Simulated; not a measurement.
Computed results, one entry a study.

```
! title: SnGe2 (model cell, started as cuprite): phonons and vibrational spectra
! method: DFT PBEsol, scalar-relativistic, plane waves, PAW
! program: unnamed code
! settings of one run: cutoff 420 eV, 6×6×6 k-mesh, 2×2×2 q-mesh, Methfessel-Paxton occupations, smearing width 0.2 eV
! cost: 5 runs, 6.6 min in all on 8 threads of Arm Neoverse N1, shared host (the runs of this entry)
! notes: The structure was built from a prototype and need not be the compound’s stable phase. The program’s warnings: phonon interpolation lacks quadrupole term and vibrations at or below zero. With no gap, or one that is small against the smearing, the frequencies hang on the k mesh and the smearing, most of all near Kohn anomalies. Spin-orbit coupling is left out, which can matter for the heavy elements here. The starting cell was built on a prototype and not taken from a measurement, so the phase need not exist. These are harmonic frequencies at zero temperature: anharmonic shifts, linewidths and thermal expansion are left out.
! space group after relaxation (within 0.01 Å): Pn-3m
! volume per atom: 35.0 Å³
! electronic character: no gap on this mesh
! highest optical mode at the zone centre (no LO-TO term): 258 cm⁻¹
! lowest optical zone-centre mode: -112 cm⁻¹
! lowest mode on the q mesh (acoustic modes at Γ apart): -125 cm⁻¹
! highest frequency on the path or at a solved wavevector: 259 cm⁻¹
! imaginary modes on the 2×2×2 q mesh: yes
CELL_PARAMETERS angstrom
5.94576 0.00000 0.00000
0.00000 5.94576 0.00000
0.00000 0.00000 5.94576
ATOMIC_POSITIONS crystal
Sn 0.00000 0.00000 0.00000
Sn 0.50000 0.50000 0.50000
Ge 0.25000 0.25000 0.25000
Ge 0.75000 0.75000 0.25000
Ge 0.75000 0.25000 0.75000
Ge 0.25000 0.75000 0.75000
```

[Logs are printed without paths, hosts, clocks, repeated set-up lines and the standing remarks that a program may print on its own settings, such as how far it seeks lower states.]

[Hosts, paths, dates, database ids (printed as entryN), source tags and the programs' standing remarks are cut or masked in the printed files.]
